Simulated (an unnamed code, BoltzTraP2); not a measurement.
# Strain and the band edges of Sr2TeO (invented, started as CuAu-ordered zincblende)

Wanted: volume and shear deformation potentials of Sr2TeO (invented, started as CuAu-ordered zincblende), with elastic constants from the same runs. The cell was relaxed beforehand at this level; its volume lies 27.2 % under that of the starting entry.

Calculated with the unnamed code; DFT PBE, scalar-relativistic, plane waves, PAW.

**1. The structure**

Symmetry: P4/mmm, No. 123, tetragonal system. Conventional cell: a = 5.033 Å, b = 5.033 Å, c = 4.588 Å, α = 90.00°, β = 90.00°, γ = 90.00°. Nearest to O lie 4 Sr at 2.52 Å. Nearest to Te lie 8 Sr at 3.40 to 3.41 Å. Nearest to Sr lie 2 O at 2.52 Å and 4 Te at 3.40 to 3.41 Å. Farther neighbours and most contacts between anions are not listed. That group holds within 0.01 Å; judged at 0.001 Å it is P-4m2 (No. 115).

**2. Tight relaxation**

The runs that follow take small differences, which need a base closer to rest than an ordinary relaxation gives.

Contents of input.yaml:

```yaml
crystal:
  lattice:
    - [5.0333419836, 0.0, 0.0]
    - [0.0, 5.0333419836, 0.0]
    - [0.0, 0.0, 4.5881351078]
  atoms:
    - { symbol: O, position: [0.0, 0.0, 0.0] }
    - { symbol: Te, position: [0.5, 0.5, 0.5] }
    - { symbol: Sr, position: [0.0, 0.5, 0.0009065201] }
    - { symbol: Sr, position: [0.5, 0.0, 0.9990934799] }
kpoints:
  mp_grid: { grid: [6, 6, 6] }
hamiltonian:
  xc: pbe
scf:
  occupations: { method: fixed }
output:
  forces: true
  stress: true
  eigenvalues: true
relax:
  adjacent_minimum: "off"
  f_tol: 0.001
  max_steps: 60
  cell: { stress_tol: 0.01 }
```

Launch:

```
dft run input.yaml --threads 2 --pin off --max-ram 5120MiB --backend cpu --events-out ev --progress --plain --runs-dir out
```

Numbers of over 12 decimals in the logs are rounded to 6 here.

What it wrote:

```text
Engine: dft, x86_64-unknown-linux-gnu
Pseudopotentials: kind: paw
Pseudopotential: O, paw, valence charge 6, recommended cutoff 420 eV (normal), O.paw
Pseudopotential: Te, paw, valence charge 16, recommended cutoff 420 eV (normal), Te.paw
Pseudopotential: Sr, paw, valence charge 10, recommended cutoff 420 eV (normal), Sr.paw
Functional definition: PBE
  parameter kappa = 0.804
[...]
F+E_penalty+E_count = -14641.34825869 eV   max|allowed force component| = 1.332e-4 eV/Å   (the final SCF, on the basis selected at the relaxed cell)
  cell:  # Å, volume = 116.2395 Å³
    - [5.033157, 0, 0]
    - [0, 5.033157, 0.0]
    - [0, 0.0, 4.588522]
  atoms:
    - { symbol: O, position: [0, 0, 0] }
    - { symbol: Te, position: [0.500000, 0.500000, 0.500000] }
    - { symbol: Sr, position: [0, 0.500000, -4.186053289412744e-5] }
    - { symbol: Sr, position: [0.500000, 0, 1.000042] }
[key lines of the parts left out:]
SCF converged after 9 iterations
Free energy (F): -14641.348259 eV
Fermi energy:    6.413593 eV
P = ⅓ Tr σ = 0.0028 GPa (0.028 kbar)
```

It took 26 s on 2 threads of Intel Xeon Platinum 8259CL at 2.50GHz (Skylake/Cascade Lake), shared host; peak memory 0.46 GiB; 51 s of CPU time.

Little changed from the start: no atom moved by 0.005 Å and no cell edge by 0.1 %.

Numbers from this step:

* free energy: -14641.3483 eV
* pressure: 0.002849 GPa
* energy per atom: -3660.3371 eV
* volume per atom: 29.06 Å³
* VBM k: 0, 0, 0
* CBM k: 0, 0, 0
* gap on the ground-state mesh: 1.340 eV
* direct gap on the ground-state mesh: 1.340 eV

**3. Effective masses**

Central differences along 13 directions give the curvature at each extremum. Two step lengths are used, which the caption names.

Contents of input.yaml:

```yaml
crystal:
  lattice:
    - [5.0331565091, 0.0, 0.0]
    - [0.0, 5.0331565091, 0.0]
    - [0.0, 0.0, 4.5885222706]
  atoms:
    - { symbol: O, position: [0.0, 0.0, 0.0] }
    - { symbol: Te, position: [0.5, 0.5, 0.5] }
    - { symbol: Sr, position: [0.0, 0.5, -4.18605e-05] }
    - { symbol: Sr, position: [0.5, 0.0, 1.0000418605] }
kpoints:
  mp_grid: { grid: [6, 6, 6] }
hamiltonian:
  xc: pbe
scf:
  occupations: { method: gaussian, width: 0.01 }
  n_extra_bands: 10
output:
  eigenvalues: true
  eigenstates:
    kpoints:
      - [0.0, 0.0, 0.0]
      - [0.006408414, 0.0, 0.0]
      - [0.0, 0.006408414, 0.0]
      - [0.0, 0.0, 0.005842288]
      - [0.004531433, 0.004531433, 0.0]
      - [0.004531433, -0.004531433, 0.0]
      - [0.004531433, 0.0, 0.004131121]
      - [0.004531433, 0.0, -0.004131121]
      [... 151 more points cut here ...]
checkpoint:
  read: start.run
  write: ck
  compress: false
  write_wavefunctions: false
  write_every: 100000
```

What it wrote:

```text
Warning: checkpoint.read: basis.xc_grid differs: saved 2, current 1 (points along each axis for each point of the dense box; where the key is left out runs that use forces, runs that use the stress, dielectric runs by a finite field, finite-displacement phonons, runs of phonons.displacement_patterns under a GGA or a meta-GGA, phonons by method: dfpt, dielectric runs by the response, runs on support functions, runs on [...]
[...]
--- Band table (eV; the first three rows and the last of 40) ---
  k-point 0: bands = [... 17 lower, 5.5926, 6.3729, 6.3729, 6.4136, 7.7537, 9.2389, 9.3402, 9.5834, ... 6 higher]
  k-point 1: bands = [... 17 lower, 5.4032, 6.2361, 6.3115, 6.3115, 8.6625, 9.4014, 9.9555, 10.0028, ... 6 higher]
  k-point 2: bands = [... 17 lower, 5.1376, 6.0456, 6.2504, 6.2504, 9.5341, 9.9766, 11.0175, 11.5281, ... 6 higher]
  k-point 39: bands = [... 17 lower, 4.7524, 5.2118, 5.2118, 5.3712, 9.4128, 9.4128, 10.7129, 11.8367, ... 6 higher]
[key lines of the parts left out:]
SCF converged after 3 iterations
Free energy (F): -14641.348376 eV
Fermi energy:    7.083659 eV
```

Run time: 25 s. Hardware: 2 threads; peak memory 0.59 GiB; 50 s of CPU time.

Numbers from this step:

* free energy: -14641.3484 eV
* gap: 1.340 eV
* least direct gap at the extrema: 1.340 eV

Principal masses from central differences at 0.008 and 0.03 1/Å; none where several bands meet, where no mass tensor could be fitted or where the gap at the point is too small for a parabola. Band extrema:

| band | point | k1 | k2 | k3 | valleys in the zone | degeneracy | E - E_VBM (eV) | direct gap there (eV) | m1 (m_e) | m2 (m_e) | m3 (m_e) | DOS mass of one valley (m_e) | conductivity mass (m_e) | non-parabolicity (1/eV) |
| --- | --- | --- | --- | --- | --- | --- | --- | --- | --- | --- | --- | --- | --- | --- |
| conduction | Γ | 0 | 0 | 0 | 1 | 1 | 1.34 | 1.34 | 0.129 | 0.724 | 0.724 | 0.407 | 0.285 | - |
| valence | Γ | 0 | 0 | 0 | 1 | 1 | 0 | 1.34 | 0.517 | 1.3 | 1.3 | 0.956 | 0.863 | - |
| valence | R | 0 | -0.5 | -0.5 | 2 | 1 | -0.0722 | 3.689 | 0.817 | 1.04 | 2.51 | 1.29 | 1.16 | - |

The refined gap is 1.340 eV, within a few meV of the value on the ground-state mesh. Spin–orbit coupling is left out, and with these heavy atoms it can move the edges and change the masses.

**4. Strained cell: uniform, +0.5 %**

Uniform scaling of the cell gives the volume potentials and the stiffness against it.

The cell differs from the one that the last finished run ended in (a 5.033 → 5.058 Å, b 5.033 → 5.058 Å, c 4.589 → 4.611 Å).

Contents of input.yaml:

```yaml
crystal:
  lattice:
    - [5.0583222917, 0.0, 0.0]
    - [0.0, 5.0583222917, 0.0]
    - [0.0, 0.0, 4.611464882]
  atoms:
    - { symbol: O, position: [0.0, 0.0, 0.0] }
    - { symbol: Te, position: [0.5, 0.5, 0.5] }
    - { symbol: Sr, position: [0.0, 0.5, -4.18605e-05] }
    - { symbol: Sr, position: [0.5, 0.0, 1.0000418605] }
kpoints:
  mp_grid: { grid: [4, 4, 6] }
hamiltonian:
  xc: pbe
scf:
  occupations: { method: gaussian, width: 0.01 }
  n_extra_bands: 7
output:
  forces: true
  stress: true
  eigenvalues: true
  eigenstates: { kpoints: [[0.0, 0.0, 0.0], [0.0, 0.0, 0.0]] }
  write_potential: true
  volumetric_format: npy
relax:
  adjacent_minimum: "off"
  f_tol: 0.002
  max_steps: 30
```

What it wrote:

```text
[...]
k-point 23: bands = [... 17 lower, 4.6368, 5.0700, 5.0700, 5.2677, 9.2446, 9.2446, 10.5464, 11.6166, ... 3 higher]
--- Relaxed structure (2 steps of the walk, 2 accepted, 0 SCFs on fresh bases) ---
  F+E_penalty+E_count = -14641.34294290 eV   max|allowed force component| = 1.213e-4 eV/Å
  atoms:
    - { symbol: O, position: [0.0, 0.0, 0.0] }
    - { symbol: Te, position: [0.5, 0.5, 0.5] }
    - { symbol: Sr, position: [0.0, 0.5, -4.18605e-5] }
    - { symbol: Sr, position: [0.5, 0.0, 1.0000418605] }
[key lines of the parts left out:]
SCF converged after 5 iterations
Free energy (F): -14641.342943 eV
Fermi energy:    6.950887 eV
P = ⅓ Tr σ = -0.6421 GPa (-6.421 kbar)
```

It took 8 s on 2 threads; peak memory 0.45 GiB.

Hardly anything moved in the relaxation; the energy changed by under 0.2 meV an atom.

A gap read on the k-mesh alone can miss the band edges.

From the run's Fermi level; bands 1 to 21 are filled. Levels at the listed points:

| k1 | k2 | k3 | band 19 (eV) | band 20 (eV) | band 21 (eV) | band 22 (eV) | band 23 (eV) | band 24 (eV) |
| --- | --- | --- | --- | --- | --- | --- | --- | --- |
| 0 | 0 | 0 | -0.7292 | -0.7292 | -0.6688 | 0.6688 | 2.076 | 2.244 |
| 0 | 0 | 0 | -0.7292 | -0.7292 | -0.6688 | 0.6688 | 2.076 | 2.244 |

The pressure is -0.64 GPa.

**5. Strained cell: uniform, -0.5 %**

The opposite sign, so that central differences cancel the even orders.

The cell differs from the one that the last finished run ended in (a 5.058 → 5.008 Å, b 5.058 → 5.008 Å, c 4.611 → 4.566 Å).

input.yaml: that of step 4 with these lines changed.

```diff
@@ -2,5 +2,5 @@
   lattice:
-    - [5.0583222917, 0.0, 0.0]
-    - [0.0, 5.0583222917, 0.0]
-    - [0.0, 0.0, 4.611464882]
+    - [5.0079907266, 0.0, 0.0]
+    - [0.0, 5.0079907266, 0.0]
+    - [0.0, 0.0, 4.5655796592]
   atoms:
```

What it wrote:

```text
[...]
Crystal: 4 atoms, lattice volume = 114.505 Å³
Basis set: ecut = 420 eV, 2275 PW (Γ), exchange–correlation on 72×72×64 points (8 copies of the dense FFT grid, shifted against one another)
Bands: 28, of which v1, the nominal top of the filled ones, is band 21 counted from 1 (20 counted from 0)
Symmetry: 8 space group operations
[...]
k-point 23: bands = [... 17 lower, 4.8705, 5.3592, 5.3592, 5.4764, 9.5846, 9.5846, 10.8827, 12.0616, ... 3 higher]
--- Relaxed structure (2 steps of the walk, 2 accepted, 0 SCFs on fresh bases) ---
  F+E_penalty+E_count = -14641.34265020 eV   max|allowed force component| = 1.397e-4 eV/Å
  atoms:
    - { symbol: O, position: [0.0, 0.0, 0.0] }
    - { symbol: Te, position: [0.5, 0.5, 0.5] }
    - { symbol: Sr, position: [0.0, 0.5, -4.18605e-5] }
    - { symbol: Sr, position: [0.5, 0.0, 1.0000418605] }
[key lines of the parts left out:]
SCF converged after 4 iterations
Free energy (F): -14641.342650 eV
Fermi energy:    7.218992 eV
P = ⅓ Tr σ = 0.7078 GPa (7.078 kbar)
```

Wall time 7.3 s (2 threads); peak memory 0.45 GiB; 14 s of CPU time.

No atom moved by 0.005 Å in the relaxation.

From the run's Fermi level; bands 1 to 21 are filled. Levels at the listed points:

| k1 | k2 | k3 | band 19 (eV) | band 20 (eV) | band 21 (eV) | band 22 (eV) | band 23 (eV) | band 24 (eV) |
| --- | --- | --- | --- | --- | --- | --- | --- | --- |
| 0 | 0 | 0 | -0.6903 | -0.6903 | -0.6707 | 0.6707 | 2.239 | 2.268 |
| 0 | 0 | 0 | -0.6903 | -0.6903 | -0.6707 | 0.6707 | 2.239 | 2.268 |

The pressure is 0.71 GPa.

**6. Strained cell: along x, +0.5 %**

A stretch along x gives the potentials and stresses for that axis.

The cell differs from the one that the last finished run ended in (a 5.008 → 5.058 Å, b 5.008 → 5.033 Å, c 4.566 → 4.589 Å).

input.yaml: that of step 5 with these lines changed.

```diff
@@ -2,5 +2,5 @@
   lattice:
-    - [5.0079907266, 0.0, 0.0]
-    - [0.0, 5.0079907266, 0.0]
-    - [0.0, 0.0, 4.5655796592]
+    - [5.0583222917, 0.0, 0.0]
+    - [0.0, 5.0331565091, 0.0]
+    - [0.0, 0.0, 4.5885222706]
   atoms:
```

What it wrote:

```text
[...]
Crystal: 4 atoms, lattice volume = 116.821 Å³
Basis set: ecut = 420 eV, 2291 PW (Γ), exchange–correlation on 72×72×64 points (8 copies of the dense FFT grid, shifted against one another)
Bands: 28, of which v1, the nominal top of the filled ones, is band 21 counted from 1 (20 counted from 0)
Symmetry: 4 space group operations
[...]
--- Relaxed structure (2 steps of the walk, 2 accepted, 0 SCFs on fresh bases) ---
  F+E_penalty+E_count = -14641.34558813 eV   max|allowed force component| = 1.419e-4 eV/Å
  atoms:
    - { symbol: O, position: [0.0, 0.0, 0.0] }
    - { symbol: Te, position: [0.5, 0.500000, 0.500000] }
    - { symbol: Sr, position: [0.0, 0.500000, -4.186049999999999e-5] }
    - { symbol: Sr, position: [0.5, 0.0, 1.0000418605] }
[key lines of the parts left out:]
SCF converged after 5 iterations
Free energy (F): -14641.345588 eV
Fermi energy:    7.049048 eV
P = ⅓ Tr σ = -0.2395 GPa (-2.395 kbar)
```

It took 11 s on 2 threads; peak memory 0.47 GiB.

Hardly anything moved in the relaxation; the energy changed by under 0.2 meV an atom.

From the run's Fermi level; bands 1 to 21 are filled. Levels at the listed points:

| k1 | k2 | k3 | band 19 (eV) | band 20 (eV) | band 21 (eV) | band 22 (eV) | band 23 (eV) | band 24 (eV) |
| --- | --- | --- | --- | --- | --- | --- | --- | --- |
| 0 | 0 | 0 | -0.733 | -0.7136 | -0.6709 | 0.6709 | 2.117 | 2.243 |
| 0 | 0 | 0 | -0.733 | -0.7136 | -0.6709 | 0.6709 | 2.117 | 2.243 |

**7. Strained cell: along x, -0.5 %**

The same strain reversed: the difference of the two runs gives the linear term.

The cell differs from the one that the last finished run ended in (a 5.058 → 5.008 Å).

input.yaml: that of step 6 with these lines changed.

```diff
@@ -2,3 +2,3 @@
   lattice:
-    - [5.0583222917, 0.0, 0.0]
+    - [5.0079907266, 0.0, 0.0]
     - [0.0, 5.0331565091, 0.0]
```

What it wrote:

```text
[...]
Crystal: 4 atoms, lattice volume = 115.658 Å³
Basis set: ecut = 420 eV, 2291 PW (Γ), exchange–correlation on 72×72×64 points (8 copies of the dense FFT grid, shifted against one another)
Bands: 28, of which v1, the nominal top of the filled ones, is band 21 counted from 1 (20 counted from 0)
Symmetry: 4 space group operations
[...]
k-point 35: bands = [... 17 lower, 4.7816, 5.2584, 5.2669, 5.3987, 9.4440, 9.4977, 10.7721, 11.9017, ... 3 higher]
--- Relaxed structure (2 steps of the walk, 2 accepted, 0 SCFs on fresh bases) ---
  F+E_penalty+E_count = -14641.34542927 eV   max|allowed force component| = 1.407e-4 eV/Å
  atoms:
    - { symbol: O, position: [0.0, 0.0, 0.0] }
    - { symbol: Te, position: [0.5, 0.5, 0.5] }
    - { symbol: Sr, position: [0.0, 0.5, -4.18605e-5] }
    - { symbol: Sr, position: [0.5, 0.0, 1.0000418605] }
[key lines of the parts left out:]
SCF converged after 4 iterations
Free energy (F): -14641.345429 eV
Fermi energy:    7.119280 eV
P = ⅓ Tr σ = 0.2684 GPa (2.684 kbar)
```

The job ended after 10 s (2 threads; peak memory 0.46 GiB).

Hardly anything moved in the relaxation; the energy changed by under 0.2 meV an atom.

From the run's Fermi level; bands 1 to 21 are filled. Levels at the listed points:

| k1 | k2 | k3 | band 19 (eV) | band 20 (eV) | band 21 (eV) | band 22 (eV) | band 23 (eV) | band 24 (eV) |
| --- | --- | --- | --- | --- | --- | --- | --- | --- |
| 0 | 0 | 0 | -0.7074 | -0.687 | -0.6695 | 0.6695 | 2.194 | 2.269 |
| 0 | 0 | 0 | -0.7074 | -0.687 | -0.6695 | 0.6695 | 2.194 | 2.269 |

(Part 1 of 2 ends here.)

[Launcher and loader lines and one remark on files are left out of these logs.]

[Logs are printed without paths, hosts, clocks, repeated set-up lines and the standing remarks that a program may print on its own settings, such as how far it seeks lower states.]

[Hosts, paths, dates, database ids (printed as entryN), source tags and the programs' standing remarks are cut or masked in the printed files.]
